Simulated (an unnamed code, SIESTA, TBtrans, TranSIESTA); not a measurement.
# two Li(100) faces with their outer planes 3.9 Å apart: electron transport, part 2 of 4

Which level of theory is enough for the transmission of two Li(100) faces with their outer planes 3.9 Å apart? The current runs along the third cell vector; the first and last atoms are layers of the leads.

SIESTA 5.4.2, TranSIESTA 5.4.2, TBtrans 5.4.2 and the unnamed code; PBE, numerical atomic orbitals (DZP), PseudoDojo norm-conserving files converted to PSML; other levels are named step by step (the session's first sound run).

So far. Step 2 (The electrode): SIESTA lists orbital radii in bohr. The longest on the lead's atoms, 8.99 bohr, is 4.76 Å, so two such orbitals overlap up to 9.51 Å; the nearest atoms of layers two apart are 8.94 Å apart. The projectors of the pseudopotentials let the Hamiltonian reach a little farther than the overlap. Step 3 (Self-consistent junction, 0 V, case PBE, DZP): The open region is not held to a fixed charge; it ends 0.0039 electron under neutrality, which is small.

## Step 4: T(E) at 0 V, case PBE, DZP

This step: PBE, numerical atomic orbitals (DZP), PseudoDojo norm-conserving files converted to PSML; open system by non-equilibrium Green functions (TBtrans 5.4.2).

T(E) comes from the Green function of the saved Hamiltonian with both leads attached, energy by energy.

TBT.fdf

```
TS.Voltage 0 eV
%block TBT.k
  14 0 0 0.0
  0 14 0 0.0
  0 0 1 0.0
%endblock TBT.k
%block TBT.Contour.line
  from -1.02 eV to 1.02 eV
  delta 0.04 eV
  method mid-rule
%endblock TBT.Contour.line
TBT.T.Bulk true
TBT.DOS.Gf true
TBT.T.Eig 0
TBT.Elecs.Eta 0.0001 eV
%include DEV.fdf
```

On the command line:

```sh
> OMP_NUM_THREADS=1 mpirun -n 4 tbtrans TBT.fdf > dzp.tbt0.out
```

Numbers of over 12 decimals in the logs are rounded to 6 here.

The log of the run:

```text
[set-up: chosen lines alone; mixer, timer, moment and ruler lines and repeats of a warning are left out throughout]
                           *  WELCOME TO TBtrans  *
reinit: Reading from file TBT.fdf
reinit: System Label: DEV
tbt: Number of transport k-points = 100
tbt: Electronic temperature (reference)             =  300.0000 K
tbt: No applied bias
tbt:           >> Electrodes <<
tbt: >> Left
tbt:   Chemical shift                               =    0.000000 eV
tbt:   Electronic temperature                       =  300.000000 K
tbt:   Electrode self-energy imaginary Eta          =  0.1000E-03 eV
tbt: >> Right
tbt:   Chemical shift                               =    0.000000 eV
tbt:   Electronic temperature                       =  300.000000 K
tbt:   Electrode self-energy imaginary Eta          =  0.1000E-03 eV
ts:              >> TBtrans contour <<
 Left principal cell is extending out with 64 elements:
    Atom 4 connects with atom 1
    Orbital 23 connects with orbital 5
    Hamiltonian value: |H(23,2357)|@R=2 =  0.223E-02 eV
    Overlap          :  S(23,2357)|@R=2 = -0.655E-05
 Right principal cell is extending out with 64 elements:
    Atom 1 connects with atom 4
    Orbital 5 connects with orbital 23
    Hamiltonian value: |H(5,3551)|@R=-2 =  0.223E-02 eV
    Overlap          :  S(5,3551)|@R=-2 = -0.655E-05
Region (4): [A]-device
  [ 5 -- 8 ]
  [ 1 -- 4 ]
  [ 5 -- 8 ]
  [ 9 -- 12 ]
  [ 5 -- 8 ]
Region (2): [TRI] device region
tbt: Estimated file size of DEV.TBT.nc: 1.466 MB
[...]
Currents (ensure entire Fermi function window):
Left -> Right, V [V] / I [A]:  0.00000     V /  0.00000     A
Left -> Right, V [V] / P [W]:  0.00000     V /  0.00000     W
```

Numbers from this step:

| Item | Value |
| --- | --- |
| transmission at the Fermi level | 0.5232 |
| open channels of the lead | 1.229 |
| conductance | 0.5233 G₀ |
| conductance per area | 3.43e14 S/m² |
| thermopower | -3.841 μV/K |

One spin. Table of transmission by energy, zero at the Fermi level:

| energy (eV) | transmission |
| --- | --- |
| -1.000 | 0.266 |
| -0.920 | 0.290 |
| -0.800 | 0.318 |
| -0.720 | 0.338 |
| -0.600 | 0.368 |
| -0.520 | 0.388 |
| -0.440 | 0.407 |
| -0.320 | 0.440 |
| -0.240 | 0.458 |
| -0.160 | 0.480 |
| -0.040 | 0.513 |
| 0.000 | 0.523 |
| 0.040 | 0.534 |
| 0.160 | 0.568 |
| 0.240 | 0.591 |
| 0.320 | 0.612 |
| 0.400 | 0.636 |
| 0.440 | 0.631 |
| 0.520 | 0.606 |
| 0.600 | 0.631 |
| 0.640 | 0.633 |
| 0.720 | 0.611 |
| 0.800 | 0.613 |
| 0.920 | 0.588 |
| 1.000 | 0.550 |

At the mean Fermi level; k in fractions of b1, b2. Transmission by k, the first 40 of 100 rows:

| k1 | k2 | weight | t |
| --- | --- | --- | --- |
| -0.4286 | 0 | 0.0102 | 0.4537 |
| -0.3571 | 0 | 0.0102 | 0.6855 |
| -0.2857 | 0 | 0.0102 | 0.8754 |
| -0.2143 | 0 | 0.0102 | 0.9611 |
| -0.1429 | 0 | 0.0102 | 0.99 |
| -0.07143 | 0 | 0.0102 | 0.9976 |
| 0 | 0 | 0.005102 | 0.9989 |
| 0.5 | 0 | 0.005102 | 0.2488 |
| -0.4286 | 0.07143 | 0.0102 | 0.416 |
| -0.3571 | 0.07143 | 0.0102 | 0.6524 |
| -0.2857 | 0.07143 | 0.0102 | 0.8539 |
| -0.2143 | 0.07143 | 0.0102 | 0.951 |
| -0.1429 | 0.07143 | 0.0102 | 0.9858 |
| -0.07143 | 0.07143 | 0.0102 | 0.9957 |
| 0 | 0.07143 | 0.0102 | 0.9976 |
| 0.07143 | 0.07143 | 0.0102 | 0.9957 |
| 0.1429 | 0.07143 | 0.0102 | 0.9858 |
| 0.2143 | 0.07143 | 0.0102 | 0.951 |
| 0.2857 | 0.07143 | 0.0102 | 0.8539 |
| 0.3571 | 0.07143 | 0.0102 | 0.6524 |
| 0.4286 | 0.07143 | 0.0102 | 0.416 |
| 0.5 | 0.07143 | 0.0102 | 0.2433 |
| -0.4286 | 0.1429 | 0.0102 | 0.3234 |
| -0.3571 | 0.1429 | 0.0102 | 0.553 |
| -0.2857 | 0.1429 | 0.0102 | 0.7815 |
| -0.2143 | 0.1429 | 0.0102 | 0.912 |
| -0.1429 | 0.1429 | 0.0102 | 0.9673 |
| -0.07143 | 0.1429 | 0.0102 | 0.9858 |
| 0 | 0.1429 | 0.0102 | 0.99 |
| 0.07143 | 0.1429 | 0.0102 | 0.9858 |
| 0.1429 | 0.1429 | 0.0102 | 0.9673 |
| 0.2143 | 0.1429 | 0.0102 | 0.912 |
| 0.2857 | 0.1429 | 0.0102 | 0.7815 |
| 0.3571 | 0.1429 | 0.0102 | 0.553 |
| 0.4286 | 0.1429 | 0.0102 | 0.3234 |
| 0.5 | 0.1429 | 0.0102 | 0.2116 |
| -0.4286 | 0.2143 | 0.0102 | 0.2084 |
| -0.3571 | 0.2143 | 0.0102 | 0.4133 |
| -0.2857 | 0.2143 | 0.0102 | 0.6443 |
| -0.2143 | 0.2143 | 0.0102 | 0.8176 |

Mulliken DOS an atom, one spin over height of the atomic layer and energy from the Fermi level.

Values in states/eV, 22 rows by 4 columns, each cell a mean:
```
0.21 0.29 0.29 0.21
0.20 0.24 0.24 0.20
0.21 0.25 0.25 0.21
0.21 0.24 0.24 0.21
0.21 0.26 0.26 0.21
0.41 0.75 0.75 0.41
0.23 0.33 0.33 0.23
0.21 0.28 0.28 0.21
0.21 0.27 0.27 0.21
0.20 0.25 0.25 0.20
0.20 0.24 0.24 0.20
0.20 0.23 0.23 0.20
0.20 0.22 0.22 0.20
0.19 0.21 0.21 0.19
0.18 0.20 0.20 0.18
0.17 0.19 0.19 0.17
0.17 0.19 0.19 0.17
0.17 0.18 0.18 0.17
0.17 0.18 0.18 0.17
0.17 0.18 0.18 0.17
0.17 0.17 0.17 0.17
0.17 0.17 0.17 0.17
```
Columns: height of the atomic layer (Å) from 7.74 to 15.1 (not evenly spaced); rows upwards: energy from the Fermi level (eV) from -1 to 1.

One spin. Table of open channels of the lead by energy, zero at the Fermi level:

energy (eV), open channels of the lead and a bar from the least value:
```
   -1.000       0.90 
   -0.960       0.90 
   -0.880       0.90 
   -0.840       0.90 
   -0.800       0.94 ###
   -0.720       0.98 ######
   -0.680       0.98 ######
   -0.640       0.98 ######
   -0.560       0.98 ######
   -0.520       1.03 #########
   -0.440       1.03 #########
   -0.400       1.05 ##########
   -0.360       1.09 #############
   -0.280       1.11 ###############
   -0.240       1.15 ##################
   -0.200       1.15 ##################
   -0.120       1.19 ####################
   -0.080       1.19 ####################
   -0.040       1.23 #######################
    0.000       1.23 #######################
    0.040       1.23 #######################
    0.080       1.23 #######################
    0.120       1.23 #######################
    0.200       1.31 #############################
    0.240       1.31 #############################
    0.280       1.30 #############################
    0.360       1.26 ##########################
    0.400       1.32 ##############################
    0.440       1.28 ###########################
    0.520       1.22 #######################
    0.560       1.22 #######################
    0.640       1.26 ##########################
    0.680       1.18 ####################
    0.720       1.18 ####################
    0.800       1.24 ########################
    0.840       1.20 #####################
    0.880       1.20 #####################
    0.960       1.04 ##########
    1.000       1.04 ##########
```

One spin; device region. The density of states, device by energy, zero at the Fermi level; read off at these points:

| energy (eV) | density of states, device (states/eV) |
| --- | --- |
| -1.000 | 0.668 |
| -0.920 | 0.679 |
| -0.800 | 0.686 |
| -0.720 | 0.705 |
| -0.600 | 0.704 |
| -0.520 | 0.704 |
| -0.440 | 0.710 |
| -0.320 | 0.759 |
| -0.240 | 0.794 |
| -0.160 | 0.827 |
| -0.040 | 0.869 |
| 0.000 | 0.880 |
| 0.040 | 0.884 |
| 0.160 | 0.924 |
| 0.240 | 0.983 |
| 0.320 | 0.997 |
| 0.440 | 0.978 |
| 0.480 | 4.54 |
| 0.520 | 0.874 |
| 0.600 | 0.943 |
| 0.720 | 0.892 |
| 0.800 | 0.934 |
| 0.920 | 0.861 |
| 1.000 | 1.33 |

The conductance is 0.523 G0. By hand: With G0 = 2e²/h = 77.48 µS, G = 0.523 × 77.48 µS = 40.5 µS, a resistance of 24.7 kΩ a cell. Mott's formula S = −(π²k²T/3e) d ln T/dE has the factor 7.33 µV/K × eV at 300 K; T(−0.05 eV) = 0.5097 and T(+0.05 eV) = 0.5370 give a slope of 0.522 per eV and S ≈ -3.82 µV/K, against -3.84 from the full integral. Per area that is a resistance of 0.00292 Ω µm², or 1.67 fΩ m² once the contact resistance of the lead's 1.225 channels (thermal mean) is taken off.

## Step 5: The same cell by plane waves

This step: PBE, plane waves with PAW; transmission by layers (unnamed code).

Plane waves have no basis tied to the atoms, so this run checks the orbital bases from outside. It uses PAW potentials and a periodic cell whose end atoms stand for the leads. Level: PBE, plane waves with PAW; transmission by layers.

input.yaml

```yaml
crystal:
  lattice:
    - [3.44, 0.0, 0.0]
    - [0.0, 3.44, 0.0]
    - [0.0, 0.0, 22.82]
  atoms:
    - { symbol: Li, position: [0.0, 0.0, 0.0376862401] }
    - { symbol: Li, position: [0.5, 0.5, 0.1130587204] }
    - { symbol: Li, position: [0.0, 0.0, 0.1884312007] }
    - { symbol: Li, position: [0.5, 0.5, 0.263803681] }
    - { symbol: Li, position: [0.0, 0.0, 0.3391761613] }
    - { symbol: Li, position: [0.5, 0.5, 0.4145486415] }
    - { symbol: Li, position: [0.0, 0.0, 0.5854513585] }
    - { symbol: Li, position: [0.5, 0.5, 0.6608238387] }
    - { symbol: Li, position: [0.0, 0.0, 0.736196319] }
    - { symbol: Li, position: [0.5, 0.5, 0.8115687993] }
    - { symbol: Li, position: [0.0, 0.0, 0.8869412796] }
    - { symbol: Li, position: [0.5, 0.5, 0.9623137599] }
kpoints:
  mp_grid: { grid: [8, 8, 1] }
hamiltonian:
  xc: pbe
scf:
  occupations: { method: fermi_dirac, width: 0.05 }
output:
  transmission: { leads: [[0, 2]], e_range: [-1.0, 1.0], de: 0.04, kmesh: [14, 14] }
  write_potential: true
  write_density: true
  volumetric_format: npy
```

On the command line:

```sh
> dft run input.yaml --threads 4 --pin off --max-ram 8192MiB --backend cpu --events-out ev --progress --plain --runs-dir out
```

The log of the run:

```text
Engine: dft, x86_64-unknown-linux-gnu
Pseudopotentials: kind: paw
Pseudopotential: Li, paw, valence charge 3, recommended cutoff 420 eV (normal), Li.paw
Functional definition: PBE
  parameter kappa = 0.804
  parameter beta = 0.066725
  exchange = pbe_x(kappa = kappa, mu = beta*pi^2/3)
  correlation = pbe_c(beta = beta)
Crystal: 12 atoms, lattice volume = 270.043 Å³
Basis set: ecut = 420 eV, 5241 PW (Γ)
Bands: 30, of which v1, the nominal top of the filled ones, is band 18 counted from 1 (17 counted from 0)
Symmetry: 16 space group operations
Space group: P4/nmm (ITA 129), of the structure as read, at distance tolerance 6.5e-5 Å
k-points: 15 of 64
Non-local potential: Li, projectors of the file, l = 0: 3, l = 1: 2, l = 2: 1
PAW form: soft (Blöchl's): semilocal exchange-correlation on the pseudo side does not see the compensation charge
PAW one-centre angular grid: Li, 110 points (default); XC on 64 Gauss nodes
Initial density: superposition of atomic densities (neutral atoms: chi_scale 0, normalization atom), corrected by the library's trained network
Initial wavefunctions: pseudopotential atomic-orbital guess
Functional: x = pbe(κ = 0.804, μ = 0.219515), c = pbe(β = 0.066725)
SCF iter   1: F=—  HF=-2455.850257 eV  |F-HF|=—  |Δ(HF+E_count)|=         —  Δρ=1.70e-3  dr2=6.75e-1  ethr=1.77e-3  ⟨swp⟩=8.9  Hψ=2455  notcnv=0  defer=15
preconditioner: auto → Kerker (q_TF=auto, 1.950 Å⁻¹)  [metal: Δε(μ)=0.089 eV  Ē_g=3.795 eV  σ=0.050 eV  W_gap=0.38  n_scr=34 (ndim 8)  ℏωp=7.8 eV  f_vac=0.000  D(μ)=5.10/eV (n_scr^D=24)]
SCF iter   2: F=—  HF=-2455.837394 eV  |F-HF|=—  |Δ(HF+E_count)|=   1.29e-2  Δρ=9.43e-4  dr2=2.03e-1  ethr=1.77e-3  ⟨swp⟩=1.1  Hψ=572  notcnv=0  defer=15
SCF iter   3: F=—  HF=-2455.831708 eV  |F-HF|=—  |Δ(HF+E_count)|=   5.69e-3  Δρ=1.53e-4  dr2=7.12e-4  ethr=5.64e-4  ⟨swp⟩=1.0  Hψ=404  notcnv=0  defer=27
SCF iter   4: F=—  HF=-2455.831630 eV  |F-HF|=—  |Δ(HF+E_count)|=   7.76e-5  Δρ=5.38e-5  dr2=3.94e-5  ethr=1.98e-6  ⟨swp⟩=1.0  Hψ=404  notcnv=0  defer=33
SCF iter   5: F=—  HF=-2455.831634 eV  |F-HF|=—  |Δ(HF+E_count)|=   3.46e-6  Δρ=1.82e-5  dr2=3.17e-6  ethr=1.10e-7  ⟨swp⟩=1.7  Hψ=441  notcnv=0  defer=36
SCF iter   6: F=—  HF=-2455.831634 eV  |F-HF|=—  |Δ(HF+E_count)|=   1.95e-7  Δρ=6.08e-6  dr2=1.06e-6  ethr=8.81e-9  ⟨swp⟩=1.7  Hψ=429  notcnv=0  defer=36
SCF iter   7: F=-2455.831634 eV  HF=-2455.831634 eV  |F-HF|=1.08e-8  |Δ(HF+E_count)|=   1.55e-8  Δρ=1.08e-6  dr2=1.76e-8  ethr=2.78e-10  ⟨swp⟩=7.3  Hψ=1676  notcnv=0
SCF 1 converged in 7 iterations: F = -2455.831634 eV  dr2 = 1.76e-8
  greatest PAW one-centre occupation: 1.000 electrons in one spin orbital (limit 2), on the Li atom at site 6 (counted from 0), in its partial waves of l = 0
transmission: 108 of 1044 steps passed
transmission: 216 of 1044 steps passed
[...]
transmission: 1044 of 1044 steps passed
SCF converged after 7 iterations
Free energy (F): -2455.831634 eV
Harris-Foulkes:  -2455.831634 eV  (|F-HF|=1.08e-8)
Internal energy: -2455.790444 eV  (E = F + TS)
E sigma→0 (E₀):  -2455.811039 eV
Entropy (-TS):   -0.041190 eV (-3.432 meV/atom)
Fermi energy:    0.707874 eV
--- Per-component energies (eV) ---
  E_band       = -1110.508359
  E_kinetic    = 252.596818
  E_local      = -1947.115979  (includes V_loc(G=0)·N_el)
  E_nonlocal   = -399.120083
  E_hartree    = 644.388547
  E_xc         = -119.691888
  E_vxc        = -154.046308  (∫ρ·V_xc dr)
  E_paw        = -252.066867  (= ΣΔE_a)
  E_vpaw       = -151.601717  (= ΣTr[D̂ρ^β])
  E_aug_tail   = 0.000088  (compensation charges beyond the density's cutoff)
  E_ewald      = -634.781080
  E_smearing   = -0.041190  (= −TS)
  E_closure    = 0.000000  (closes the sum)
  Σ components = -2455.831634   (vs F -2455.831634, Δ=0.00e0)
--- Band table (eV; the first three rows and the last of 15) ---
  k-point 0: bands = [... 14 lower, -2.4226, -1.9437, -1.6281, -0.7279, -0.5141, 0.9425, 0.9847, 2.9672, ... 8 higher]
  k-point 1: bands = [... 14 lower, -2.2736, -1.7976, -1.4775, -0.5878, -0.3635, 1.0789, 1.1058, 3.0489, ... 8 higher]
  k-point 2: bands = [... 14 lower, -1.8259, -1.3606, -1.0302, -0.1807, 0.0692, 1.3928, 1.4087, 2.6139, ... 8 higher]
  k-point 14: bands = [... 14 lower, 1.2178, 1.2178, 1.5535, 1.5535, 2.1127, 2.1127, 2.6576, 2.6576, ... 8 higher]
--- Transmission ---
  basis      : 101 plane waves across, 29 finite elements along
  points     : 36, standing for a mesh of 14 x 14
  energies   : 51 from -1.000000 to 1.000000 eV about the Fermi level, 0.040000 eV apart; the leads are filled to 0.000000 eV, and channels, transmission and decay are at 0.000000 eV
  crystal 0  : Li2, at the sites [0, 2], period 3.4400 Å, over 20.64 Å; its Hamiltonian steps by up to 28.9 meV: too much for a lead, lay more layers or, if its atoms are ordered, name the step of that order
    offset         : up to 0.0000 Å between an atom of the period and one for which it stands
    channels       : 1.229592e0 a spin
    conductance    : none, the energies end too early or step too widely for 300 K: set another output.transmission.e_range or a lower de, or, where they end at an eighth of basis.ecutwfc, a higher one
    slowest decay  : 0.1731 /Å at (0.5000, 0.4286)
  junction   : crystal 0 to crystal 0, 0.70 to 20.08 Å
    transmission   : 5.161541e-1 a spin
    conductance    : none, the energies end too early or step too widely for 300 K: set another output.transmission.e_range or a lower de, or, where they end at an eighth of basis.ecutwfc, a higher one
```

It took 50 s on 4 threads; peak memory 0.64 GiB; 3.2 min of CPU time.

Numbers from this step:

| Quantity | Value |
| --- | --- |
| free energy | -2455.8316 eV |
| transmission at the Fermi level | 0.5162 |

One spin. The transmission by energy, zero at the Fermi level:

| energy (eV) | transmission |
| --- | --- |
| -1.000 | 0.267 |
| -0.920 | 0.283 |
| -0.800 | 0.311 |
| -0.720 | 0.328 |
| -0.600 | 0.362 |
| -0.520 | 0.381 |
| -0.440 | 0.384 |
| -0.320 | 0.431 |
| -0.240 | 0.451 |
| -0.160 | 0.472 |
| -0.040 | 0.509 |
| 0.000 | 0.516 |
| 0.040 | 0.529 |
| 0.160 | 0.566 |
| 0.240 | 0.592 |
| 0.320 | 0.596 |
| 0.440 | 0.612 |
| 0.520 | 0.614 |
| 0.600 | 0.631 |
| 0.720 | 0.610 |
| 0.800 | 0.612 |
| 0.920 | 0.586 |
| 1.000 | 0.549 |

One spin. The open channels of the lead by energy, zero at the Fermi level:

energy (eV), open channels of the lead and a bar from the least value:
```
   -1.000       0.86 
   -0.920       0.90 ###
   -0.800       0.90 ###
   -0.720       0.94 ######
   -0.600       0.98 ########
   -0.520       0.98 ########
   -0.440       1.03 ###########
   -0.320       1.09 ###############
   -0.240       1.15 ####################
   -0.160       1.19 ######################
   -0.040       1.23 #########################
    0.000       1.23 #########################
    0.040       1.23 #########################
    0.160       1.27 ############################
    0.240       1.30 ##############################
    0.320       1.22 ########################
    0.440       1.28 #############################
    0.520       1.22 ########################
    0.600       1.26 ###########################
    0.720       1.18 ######################
    0.800       1.24 ##########################
    0.920       1.12 #################
    1.000       1.04 ############
```

The transmission at the Fermi level is 0.516.

At the Fermi level the transmission is 0.516.

(Part 2 of 4 ends here.)

[Logs are printed without paths, hosts, clocks, repeated set-up lines and the standing remarks that a program may print on its own settings, such as how far it seeks lower states.]

[Hosts, paths, dates, database ids (printed as entryN), source tags and the programs' standing remarks are cut or masked in the printed files.]

[The hand estimate by Mott's formula is printed only where it lies within 25 % of the full integral.]
